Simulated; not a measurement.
# Simulated STM of Ag(111)-(2x1)-S, hcp site

What would an STM show on Ag(111)-(2x1)-S, hcp site at several biases?

Program: an electronic-structure code. Level of theory: plane-wave DFT, PBE-D3(BJ), built-in PAW, in the first sound run; inputs show where later runs differ. Results are calculated unless marked as measured.

**1. The starting structure**

The cell holds 9 atoms: 8 Ag and 1 S. Its edges and angles: a = 5.784 Å, b = 2.892 Å, c = 26.011 Å, α = 90.0°, β = 90.0°, γ = 60.0°. Vacuum lies along c.

**2. Relaxation**

The structure is relaxed first, because levels and dipoles at a surface follow the positions of the outer atoms.

Input file input.yaml:

```yaml
crystal:
  lattice:
    - [5.7841334701, 0.0, 0.0]
    - [1.4460333675, 2.504603262, 0.0]
    - [0.0, 0.0, 26.0107386103]
  atoms:
    - { symbol: Ag, position: [0.0, 0.0, 0.3267881058] }
    - { symbol: Ag, position: [0.5, 0.0, 0.3267881058] }
    - { symbol: Ag, position: [0.16666667, 0.33333333, 0.4175722483] }
    - { symbol: Ag, position: [0.66666667, 0.33333333, 0.4175722483] }
    - { symbol: Ag, position: [0.33333333, 0.66666667, 0.5083563908] }
    - { symbol: Ag, position: [0.83333333, 0.66666667, 0.5083563908] }
    - { symbol: Ag, position: [0.0, 0.0, 0.5991405333] }
    - { symbol: Ag, position: [0.5, 0.0, 0.5991405333] }
    - { symbol: S, position: [0.3333333333, 0.6666666667, 0.6732118942] }
kpoints:
  mp_grid: { grid: [6, 11, 1] }
hamiltonian:
  xc: pbe
  dispersion: d3bj
scf:
  occupations: { method: fermi_dirac, width: 0.1 }
  convergence: { dr2_threshold: 1.0e-08 }
efield:
  axis: 3
  dipole_correction: true
  ramp_position: 0.97
  ramp_width: 0.06
relax:
  f_tol: 0.015
  max_steps: 90
  constraints: [{ sites: [0, 1, 2, 3] }]
output:
  write_potential: true
  write_density: true
  volumetric_format: npy
```

Launch:

```bash
$ dft run input.yaml --threads 4 --pin off --max-ram 6144MiB --backend cpu --events-out ev --progress --plain --runs-dir out
```

Numbers of over 12 decimals in the logs are rounded to 6 here.

What it wrote:

```text
Warning: crystal.symmetry: narrowed to the stabiliser of the k-point mesh — unitary ops 2 → 1; excluded 1 operation that carries a point of the 6×11×1 mesh (shift [0, 0, 0]) off the mesh (the run samples exactly the mesh kpoints.mp_grid names, as under crystal.symmetry.detect: false, and its converged state has the mesh's symmetry, not the crystal's; ε∞, the Born charges and the force constants of a linear response (`dielectric:` by the response, `phonons.method: dfpt`) are averaged over those of the crystal's operations that the state keeps within a tolerance, where `mesh_tensors`, `unaveraged_element` or `gamma_mean_max_change_ev_ang2` stands beside them; [rest of the remark cut]
Engine: dft, aarch64-unknown-linux-gnu
Pseudopotentials: kind: paw
Pseudopotential: Ag, paw, valence charge 19, recommended cutoff 420 eV (normal), Ag.paw
Pseudopotential: S, paw, valence charge 6, recommended cutoff 420 eV (normal), S.paw
Functional definition: PBE
  parameter kappa = 0.804
  parameter beta = 0.066725
  exchange = pbe_x(kappa = kappa, mu = beta*pi^2/3)
  correlation = pbe_c(beta = beta)
Crystal: 9 atoms, lattice volume = 376.817 Å³
Basis set: ecut = 420 eV, 7391 PW (Γ), exchange–correlation on 80×40×360 points (8 copies of the dense FFT grid, shifted against one another)
Bands: 95, of which v1, the nominal top of the filled ones, is band 79 counted from 1 (78 counted from 0)
Symmetry: 1 space group operations
k-points: 34 of 66 (time reversal used)
Non-local potential: Ag, projectors of the file, l = 0: 3, l = 1: 2, l = 2: 2, l = 3: 1
Non-local potential: S, projectors of the file, l = 0: 2, l = 1: 2, l = 2: 2
PAW form: soft (Blöchl's): semilocal exchange-correlation on the pseudo side does not see the compensation charge
PAW one-centre angular grid: Ag, 590 points (default); XC on 64 Gauss nodes
PAW one-centre angular grid: S, 110 points (default); XC on 64 Gauss nodes
Initial density: superposition of atomic densities (neutral atoms: chi_scale 0, normalization atom), corrected by the library's trained network
Initial wavefunctions: pseudopotential atomic-orbital guess
Functional: x = pbe(κ = 0.804, μ = 0.219515), c = pbe(β = 0.066725)
SCF iter   1: F=—  HF=-61629.067537 eV  |F-HF|=—  |Δ(HF+E_count)|=         —  Δρ=2.90e-3  dr2=5.89e-1  ethr=1.77e-3  p=-0.138 e·Å  D=-6.62e-2 V/Å  ΔV_dip=1.72 eV  dr2_dipole=3.16e-1  V_vac-E_F(+/−)=5.94/4.22 eV  ⟨swp⟩=7.3  Hψ=13406  notcnv=0  defer=165
efield: sawtooth ramp at fractional position 0.9700 (set: `efield.ramp_position`, or a place that a band, a saddle search or an elastic batch's reference lends), width 0.0600; the density the first Hamiltonian is built on has a dipole p = -0.138 e·Å; the dipole correction subtracts the counter field D = -6.62e-2 V/Å, which shifts the + side's vacuum level by +1.72 eV against the − side's; the planar-averaged density in the ramp window peaks in size at 3.2e-6 e/Å³
preconditioner: auto → LDOS  [metal: Δε(μ)=0.052 eV  Ē_g=9.343 eV  σ=0.100 eV  W_gap=0.13  n_scr=66 (ndim 8)  ℏωp=18.5 eV  f_vac=0.556  D(μ)=3.43/eV (n_scr^D=16)  β→1.0]
SCF iter   2: F=—  HF=-61629.065801 eV  |F-HF|=—  |Δ(HF+E_count)|=   1.74e-3  Δρ=1.32e-3  dr2=9.88e-3  ethr=3.73e-4  p=-0.123 e·Å  D=-5.89e-2 V/Å  ΔV_dip=1.53 eV  dr2_dipole=1.62e-6  V_vac-E_F(+/−)=5.97/4.44 eV  ⟨swp⟩=1.8  Hψ=3870  notcnv=0  defer=174
SCF iter   3: F=—  HF=-61629.066352 eV  |F-HF|=—  |Δ(HF+E_count)|=   5.51e-4  Δρ=8.69e-4  dr2=3.53e-3  ethr=6.25e-6  p=-0.118 e·Å  D=-5.68e-2 V/Å  ΔV_dip=1.48 eV  dr2_dipole=9.53e-7  V_vac-E_F(+/−)=5.93/4.45 eV  ⟨swp⟩=2.8  Hψ=6105  notcnv=0  defer=174
SCF iter   4: F=—  HF=-61629.065504 eV  |F-HF|=—  |Δ(HF+E_count)|=   8.48e-4  Δρ=1.86e-4  dr2=1.51e-4  ethr=2.24e-6  p=-0.119 e·Å  D=-5.73e-2 V/Å  ΔV_dip=1.49 eV  dr2_dipole=9.09e-7  V_vac-E_F(+/−)=5.95/4.46 eV  ⟨swp⟩=2.0  Hψ=5524  notcnv=0  defer=174
SCF iter   5: F=—  HF=-61629.065460 eV  |F-HF|=—  |Δ(HF+E_count)|=   4.43e-5  Δρ=3.50e-5  dr2=9.21e-6  ethr=9.55e-8  p=-0.119 e·Å  D=-5.73e-2 V/Å  ΔV_dip=1.49 eV  dr2_dipole=1.68e-6  V_vac-E_F(+/−)=5.95/4.46 eV  ⟨swp⟩=3.0  Hψ=6063  notcnv=0  defer=174
SCF iter   6: F=—  HF=-61629.065435 eV  |F-HF|=—  |Δ(HF+E_count)|=   2.51e-5  Δρ=1.99e-5  dr2=2.21e-6  ethr=5.83e-9  p=-0.119 e·Å  D=-5.72e-2 V/Å  ΔV_dip=1.49 eV  dr2_dipole=4.18e-8  V_vac-E_F(+/−)=5.95/4.46 eV  ⟨swp⟩=2.4  Hψ=5333  notcnv=0  defer=174
SCF iter   7: F=—  HF=-61629.065435 eV  |F-HF|=—  |Δ(HF+E_count)|=   3.18e-7  Δρ=5.09e-6  dr2=1.81e-7  ethr=1.40e-9  p=-0.119 e·Å  D=-5.72e-2 V/Å  ΔV_dip=1.49 eV  dr2_dipole=2.99e-8  V_vac-E_F(+/−)=5.95/4.46 eV  ⟨swp⟩=2.0  Hψ=4665  notcnv=0  defer=174
SCF iter   8: F=—  HF=-61629.065435 eV  |F-HF|=—  |Δ(HF+E_count)|=   1.68e-7  Δρ=1.57e-6  dr2=1.83e-8  ethr=1.15e-10  p=-0.119 e·Å  D=-5.72e-2 V/Å  ΔV_dip=1.49 eV  dr2_dipole=4.85e-9  V_vac-E_F(+/−)=5.95/4.46 eV  ⟨swp⟩=2.0  Hψ=4653  notcnv=0  defer=174
SCF iter   9: F=-61629.065435 eV  HF=-61629.065435 eV  |F-HF|=1.04e-8  |Δ(HF+E_count)|=   3.07e-8  Δρ=7.23e-7  dr2=2.71e-9  ethr=6.33e-12  p=-0.119 e·Å  D=-5.72e-2 V/Å  ΔV_dip=1.49 eV  dr2_dipole=3.12e-11  V_vac-E_F(+/−)=5.95/4.46 eV  ⟨swp⟩=9.0  Hψ=19255  notcnv=0
SCF 1 converged in 9 iterations: F = -61629.065435 eV  dr2 = 2.71e-9
  greatest PAW one-centre occupation: 1.000 electrons in one spin orbital (limit 2), on the Ag atom at site 5 (counted from 0), in its partial waves of l = 0
relax step   1: F+E_penalty+E_count = -61629.06543542 eV  Δ(F+E_penalty+E_count) = +0.000e0 eV  max|allowed force component| = 3.182e-1 eV/Å  Δτ_max = 0.0000 Å  (9 SCF iters, accepted)
Initial density: handed on by an earlier stage of this run
Initial wavefunctions: those handed on with the density
iter 1 solved again at ethr=1.13e-5 eV; its pass at ethr=3.10e-3 eV (dr2=1.79e-2 eV) is discarded
SCF iter   1: F=—  HF=-61629.094925 eV  |F-HF|=—  |Δ(HF+E_count)|=         —  Δρ=2.37e-3  dr2=1.57e-2  ethr=1.13e-5  p=-0.119 e·Å  D=-5.72e-2 V/Å  ΔV_dip=1.49 eV  dr2_dipole=2.81e-4  V_vac-E_F(+/−)=5.94/4.45 eV  ⟨swp⟩=2.6  Hψ=11513  notcnv=0  defer=184
efield: sawtooth ramp at fractional position 0.9700 (set: `efield.ramp_position`, or a place that a band, a saddle search or an elastic batch's reference lends), width 0.0600; the density the first Hamiltonian is built on has a dipole p = -0.119 e·Å; the dipole correction subtracts the counter field D = -5.72e-2 V/Å, which shifts the + side's vacuum level by +1.49 eV against the − side's; the planar-averaged density in the ramp window peaks in size at 1.1e-6 e/Å³
[...]
SCF iter   6: F=—  HF=-61629.099870 eV  |F-HF|=—  |Δ(HF+E_count)|=   7.90e-5  Δρ=5.26e-6  dr2=1.95e-7  ethr=2.27e-9  p=-0.113 e·Å  D=-5.44e-2 V/Å  ΔV_dip=1.42 eV  dr2_dipole=3.39e-8  V_vac-E_F(+/−)=5.88/4.46 eV  ⟨swp⟩=2.0  Hψ=4637  notcnv=0  defer=188
SCF iter   7: F=—  HF=-61629.099870 eV  |F-HF|=—  |Δ(HF+E_count)|=   3.74e-8  Δρ=1.76e-6  dr2=1.62e-8  ethr=1.23e-10  p=-0.113 e·Å  D=-5.44e-2 V/Å  ΔV_dip=1.42 eV  dr2_dipole=2.46e-10  V_vac-E_F(+/−)=5.88/4.46 eV  ⟨swp⟩=2.0  Hψ=4677  notcnv=0  defer=188
SCF iter   8: F=-61629.099870 eV  HF=-61629.099870 eV  |F-HF|=3.76e-9  |Δ(HF+E_count)|=   1.89e-8  Δρ=6.30e-7  dr2=1.33e-9  ethr=6.33e-12  p=-0.113 e·Å  D=-5.44e-2 V/Å  ΔV_dip=1.42 eV  dr2_dipole=3.07e-13  V_vac-E_F(+/−)=5.88/4.46 eV  ⟨swp⟩=9.0  Hψ=19773  notcnv=0
SCF 3 converged in 8 iterations: F = -61629.099870 eV  dr2 = 1.33e-9
relax step   3: F+E_penalty+E_count = -61629.09987002 eV  Δ(F+E_penalty+E_count) = -8.574e-3 eV  max|allowed force component| = 1.064e-1 eV/Å  Δτ_max = 0.0478 Å  (8 SCF iters, accepted)
[...]
relax step   4: F+E_penalty+E_count = -61629.10141541 eV  Δ(F+E_penalty+E_count) = -1.545e-3 eV  max|allowed force component| = 3.182e-2 eV/Å  Δτ_max = 0.0503 Å  (8 SCF iters, accepted)
SCF iter   1: F=—  HF=-61629.102933 eV  |F-HF|=—  |Δ(HF+E_count)|=         —  Δρ=6.39e-4  dr2=1.52e-3  ethr=8.83e-6  p=-0.115 e·Å  D=-5.53e-2 V/Å  ΔV_dip=1.44 eV  dr2_dipole=4.01e-5  V_vac-E_F(+/−)=5.90/4.46 eV  ⟨swp⟩=3.0  Hψ=6606  notcnv=0  defer=188
efield: sawtooth ramp at fractional position 0.9700 (set: `efield.ramp_position`, or a place that a band, a saddle search or an elastic batch's reference lends), width 0.0600; the density the first Hamiltonian is built on has a dipole p = -0.115 e·Å; the dipole correction subtracts the counter field D = -5.53e-2 V/Å, which shifts the + side's vacuum level by +1.44 eV against the − side's; the planar-averaged density in the ramp window peaks in size at 1.2e-6 e/Å³
preconditioner: auto → LDOS  [metal: Δε(μ)=0.027 eV  Ē_g=9.403 eV  σ=0.100 eV  W_gap=0.07  n_scr=66 (ndim 8)  ℏωp=18.5 eV  f_vac=0.559  D(μ)=3.35/eV (n_scr^D=12)  β→1.0]
SCF iter   2: F=—  HF=-61629.102708 eV  |F-HF|=—  |Δ(HF+E_count)|=   2.24e-4  Δρ=5.26e-4  dr2=9.13e-4  ethr=9.64e-7  p=-0.115 e·Å  D=-5.51e-2 V/Å  ΔV_dip=1.43 eV  dr2_dipole=6.35e-6  V_vac-E_F(+/−)=5.89/4.46 eV  ⟨swp⟩=2.9  Hψ=7042  notcnv=0  defer=186
SCF iter   3: F=—  HF=-61629.102360 eV  |F-HF|=—  |Δ(HF+E_count)|=   3.48e-4  Δρ=4.49e-5  dr2=5.95e-6  ethr=5.78e-7  p=-0.115 e·Å  D=-5.52e-2 V/Å  ΔV_dip=1.43 eV  dr2_dipole=2.24e-7  V_vac-E_F(+/−)=5.89/4.46 eV  ⟨swp⟩=2.0  Hψ=5196  notcnv=0  defer=186
SCF iter   4: F=—  HF=-61629.102242 eV  |F-HF|=—  |Δ(HF+E_count)|=   1.18e-4  Δρ=2.66e-5  dr2=2.53e-6  ethr=3.76e-9  p=-0.115 e·Å  D=-5.52e-2 V/Å  ΔV_dip=1.43 eV  dr2_dipole=2.30e-9  V_vac-E_F(+/−)=5.89/4.46 eV  ⟨swp⟩=3.0  Hψ=6991  notcnv=0  defer=186
SCF iter   5: F=—  HF=-61629.102242 eV  |F-HF|=—  |Δ(HF+E_count)|=   5.04e-7  Δρ=6.13e-6  dr2=1.34e-7  ethr=1.60e-9  p=-0.115 e·Å  D=-5.52e-2 V/Å  ΔV_dip=1.43 eV  dr2_dipole=9.01e-12  V_vac-E_F(+/−)=5.89/4.46 eV  ⟨swp⟩=2.0  Hψ=5586  notcnv=0  defer=186
SCF iter   6: F=—  HF=-61629.102242 eV  |F-HF|=—  |Δ(HF+E_count)|=   7.17e-9  Δρ=1.90e-6  dr2=1.06e-8  ethr=8.51e-11  p=-0.115 e·Å  D=-5.52e-2 V/Å  ΔV_dip=1.43 eV  dr2_dipole=1.17e-10  V_vac-E_F(+/−)=5.89/4.46 eV  ⟨swp⟩=2.6  Hψ=5323  notcnv=0  defer=186
SCF iter   7: F=-61629.102242 eV  HF=-61629.102242 eV  |F-HF|=7.64e-9  |Δ(HF+E_count)|=   1.23e-8  Δρ=5.15e-7  dr2=8.17e-10  ethr=6.33e-12  p=-0.115 e·Å  D=-5.52e-2 V/Å  ΔV_dip=1.43 eV  dr2_dipole=4.41e-11  V_vac-E_F(+/−)=5.89/4.46 eV  ⟨swp⟩=8.8  Hψ=19953  notcnv=0
SCF 5 converged in 7 iterations: F = -61629.102242 eV  dr2 = 8.17e-10
relax step   5: F+E_penalty+E_count = -61629.10224161 eV  Δ(F+E_penalty+E_count) = -8.262e-4 eV  max|allowed force component| = 3.083e-3 eV/Å  Δτ_max = 0.0241 Å  (7 SCF iters, accepted)
NSCF: frozen V_eff on 34 k-points
the band table was solved once a step of the walk had ended and its energy, with any forces and stress, was formed, with the checks that follow a solve (17802 applications of the Hamiltonian). They found nothing against the state; the energy, forces and stress were not computed again (output.eigenvalues in the input reference)
WARN: The output density's exchange-correlation potential varies sharply where the density is thin. Do not read a vacuum level from v_tot or v_xc, or from such a field of the output density. On a cell that repeats whose density bears no net charge and no dipole along the vacuum's axis use v_es (v_loc + v_h of the components); under efield.dipole_correction with no amplitude use v_es + v_field, which holds any externa [...]
SCF converged after 7 iterations
Free energy (F): -61629.102242 eV
Harris-Foulkes:  -61629.102242 eV  (|F-HF|=7.64e-9)
Internal energy: -61628.996243 eV  (E = F + TS)
E sigma→0 (E₀):  -61629.049242 eV
Entropy (-TS):   -0.105998 eV (-11.778 meV/atom)
Fermi energy:    3.554252 eV
Dipole field:    D = -0.055160 V/Å  (p = -0.114866 e·Å, saw-weighted, corrected)
Work function:   Φ+ = 5.8947 eV   Φ− = 4.4599 eV
Levels:          The Fermi level and band energies are counted from a zero that moves with the ramp; work functions are not
--- Per-component energies (eV) ---
  E_band       = -3975.798391
  E_kinetic    = 4323.893787
  E_local      = -283768.595194  (includes V_loc(G=0)·N_el)
  E_nonlocal   = 669.567075
  E_hartree    = 140033.987729
  E_xc         = -1574.294748
  E_vxc        = -1964.163360  (∫ρ·V_xc dr)
  E_paw        = -31816.797771  (= ΣΔE_a)
  E_vpaw       = -3297.807834  (= ΣTr[D̂ρ^β])
  E_aug_tail   = 0.002593  (compensation charges beyond the density's cutoff)
  E_efield     = 0.003168  (sawtooth field / dipole correction)
  E_vefield    = -6.670346  (∫n·V_field dr)
  E_ewald      = 110507.238768
  E_disp       = -4.001651  (pairwise vdW)
  E_smearing   = -0.105998  (= −TS)
  E_closure    = 0.000000  (closes the sum)
  Σ components = -61629.102242   (vs F -61629.102242, Δ=0.00e0)
--- Forces (eV/Å), atoms counted from 1 ---
  atom   1  Ag    -0.03125882     0.01977037    -0.01896561
  atom   2  Ag     0.02868801    -0.01708873     0.00384154
  atom   3  Ag    -0.00256965    -0.00017892     0.04667869
  atom   4  Ag     0.00735591    -0.00383562    -0.03134945
  atom   5  Ag     0.00105733    -0.00054469     0.00139717
  atom   6  Ag    -0.00017309     0.00005270     0.00075476
  atom   7  Ag    -0.00000415    -0.00007341    -0.00039737
  atom   8  Ag    -0.00268869     0.00172408    -0.00308328
  atom   9  S     -0.00040389     0.00017266     0.00112047
  max |Σ_I F_I| component: 3.07e-6 eV/Å
--- Band table (eV; the first three rows and the last of 34) ---
  k-point 0: bands = [... 75 lower, 0.8395, 1.4910, 2.0173, 3.1179, 3.6749, 4.3198, 4.7295, 5.0751, ... 12 higher]
  k-point 1: bands = [... 75 lower, 0.7344, 1.8784, 1.9888, 3.3384, 3.6304, 4.2600, 4.7621, 5.1196, ... 12 higher]
  k-point 2: bands = [... 75 lower, 1.2079, 2.0334, 2.5668, 3.2834, 3.5114, 4.1389, 4.6874, 5.7372, ... 12 higher]
  k-point 33: bands = [... 75 lower, 2.6944, 3.0553, 3.6383, 4.2282, 5.0088, 5.4721, 6.7620, 7.4198, ... 12 higher]
--- Relaxed structure (5 steps of the walk, 5 accepted, 0 SCFs on fresh bases) ---
  F+E_penalty+E_count = -61629.10224161 eV   max|allowed force component| = 3.083e-3 eV/Å
  atoms:
    - { symbol: Ag, position: [0.0, 0.0, 0.3267881058] }
    - { symbol: Ag, position: [0.500000, 0.0, 0.3267881058] }
    - { symbol: Ag, position: [0.16666667, 0.33333333, 0.4175722483] }
    - { symbol: Ag, position: [0.666667, 0.333333, 0.4175722483] }
    - { symbol: Ag, position: [0.335103, 0.665324, 0.507564] }
    - { symbol: Ag, position: [0.833725, 0.666861, 0.507900] }
    - { symbol: Ag, position: [-0.00692158, 0.00682034, 0.598069] }
    - { symbol: Ag, position: [0.510669, -0.010657, 0.599152] }
    - { symbol: S, position: [0.309248, 0.690524, 0.669956] }
```

Run time: 2.2 min. Hardware: 4 threads of Arm Neoverse V2, shared host; peak memory 1.4 GiB.

Relaxation path:

```
step  energy less that of the first step (eV)  largest force component (eV/Å)
   1                                   0.0000                          0.3182
   2                                  -0.0259                          0.2610
   3                                  -0.0344                          0.1064
   4                                  -0.0360                          0.0318
   5                                  -0.0368                          0.0031
```

The atoms that moved most (Å):

```
atom      dx      dy      dz  length
  S9  -0.105   0.060  -0.085   0.147
 Ag8   0.046  -0.027   0.000   0.053
 Ag7  -0.030   0.017  -0.028   0.044
 Ag5   0.008  -0.003  -0.021   0.022
 Ag6   0.003   0.000  -0.012   0.012
```

Final coordinates:

```cif
data_structure
_symmetry_space_group_name_H-M 'P 1'
_symmetry_Int_Tables_number 1
_cell_length_a 5.7841
_cell_length_b 2.8921
_cell_length_c 26.0107
_cell_angle_alpha 90.000
_cell_angle_beta 90.000
_cell_angle_gamma 60.000
_cell_volume 376.82
loop_
_atom_site_label
_atom_site_type_symbol
_atom_site_fract_x
_atom_site_fract_y
_atom_site_fract_z
_atom_site_occupancy
Ag1 Ag 0.00000 0.00000 0.32679 1
Ag2 Ag 0.50000 0.00000 0.32679 1
Ag3 Ag 0.16667 0.33333 0.41757 1
Ag4 Ag 0.66667 0.33333 0.41757 1
Ag5 Ag 0.33510 0.66532 0.50756 1
Ag6 Ag 0.83373 0.66686 0.50790 1
Ag7 Ag 0.99308 0.00682 0.59807 1
Ag8 Ag 0.51067 0.98934 0.59915 1
S9 S 0.30925 0.69052 0.66996 1
```

This step gave:

```yaml
energy_at_zero_smearing: -61629.0492 eV
work_function_upper_face: 5.895 eV
work_function_lower_face: 4.460 eV
dipole_along_the_normal: -0.1149 e·Å
step_between_the_vacuum_levels: 1.435 eV
```

The relaxation took 5 steps and lowered the energy by 0.037 eV; the largest force on the free atoms ends at 0.0031 eV/Å.

The work function of the upper face is 5.89 eV.

[end of part 1 of 3]

[Logs are printed without paths, hosts, clocks, repeated set-up lines and the standing remarks that a program may print on its own settings, such as how far it seeks lower states.]

[Hosts, paths, dates, database ids (printed as entryN), source tags and the programs' standing remarks are cut or masked in the printed files.]
